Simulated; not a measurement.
The system is CsH (model cell, started as wurtzite), space group P6_3/mmc.

Symmetry: P6_3/mmc, No. 194, hexagonal system. The conventional cell has a = 5.223 Å, b = 5.223 Å, c = 6.230 Å, α = 90.00°, β = 90.00°, γ = 120.00°. Cs has 5 H at 3.02 to 3.12 Å nearest. Nearest to H lie 5 Cs at 3.02 to 3.12 Å. Farther neighbours are not listed.

```xyz
4
Lattice="5.2228 0.0000 0.0000 -2.6114 4.5230 0.0000 0.0000 0.0000 6.2303" Properties=species:S:1:pos:R:3 pbc="T T T"
Cs    0.0000    3.0154   -0.3892
Cs    2.6114    1.5077    2.7259
H     0.0000    3.0154    2.7255
H     2.6114    1.5077    5.8407
```

Method: DFT PBEsol, scalar-relativistic, plane waves, PAW. Run with cutoff 420 eV, 6×6×4 k-mesh, 2×2×1 q-mesh, fixed occupations. The q mesh is too sparse to interpolate, so only the solved wavevectors are given. The relaxed cell left the space group of the starting entry, even within 0.1 Å, so it may not be the phase that the entry, or a measurement on it, describes. The program warns that the interpolation holds no quadrupole term, so branches close to Γ can be off in this crystal. Spin-orbit coupling is left out, which can matter for the heavy elements here. The starting cell was built on a prototype and not taken from a measurement, so the phase need not exist.

**Question.** Predict the static dielectric tensor (ions relaxed, fixed cell).

With one main axis (hexagonal system), two principal values must be equal and the third, along that axis, is free. Polar modes add to the electronic screening, so the static value lies above ε∞ (2.77 on average), here by 3.31. The principal values of the static dielectric tensor (ions relaxed, fixed cell) are 5.19, 5.19 and 7.87.

Static dielectric tensor (ions relaxed, fixed cell):

```
5.19 0.00 0.00
0.00 5.19 0.00
0.00 0.00 7.87
```

Cost of the run (DFPT phonons and Raman tensors, PBEsol, CsH, 4 atoms, k-mesh 6×6×4, cutoff 420 eV, q-mesh 2×2×1): 2.4 min of wall time on 4 threads of Arm Neoverse V1, shared host.

[Logs are printed without paths, hosts, clocks, repeated set-up lines and the standing remarks that a program may print on its own settings, such as how far it seeks lower states.]

[Hosts, paths, dates, database ids (printed as entryN), source tags and the programs' standing remarks are cut or masked in the printed files.]
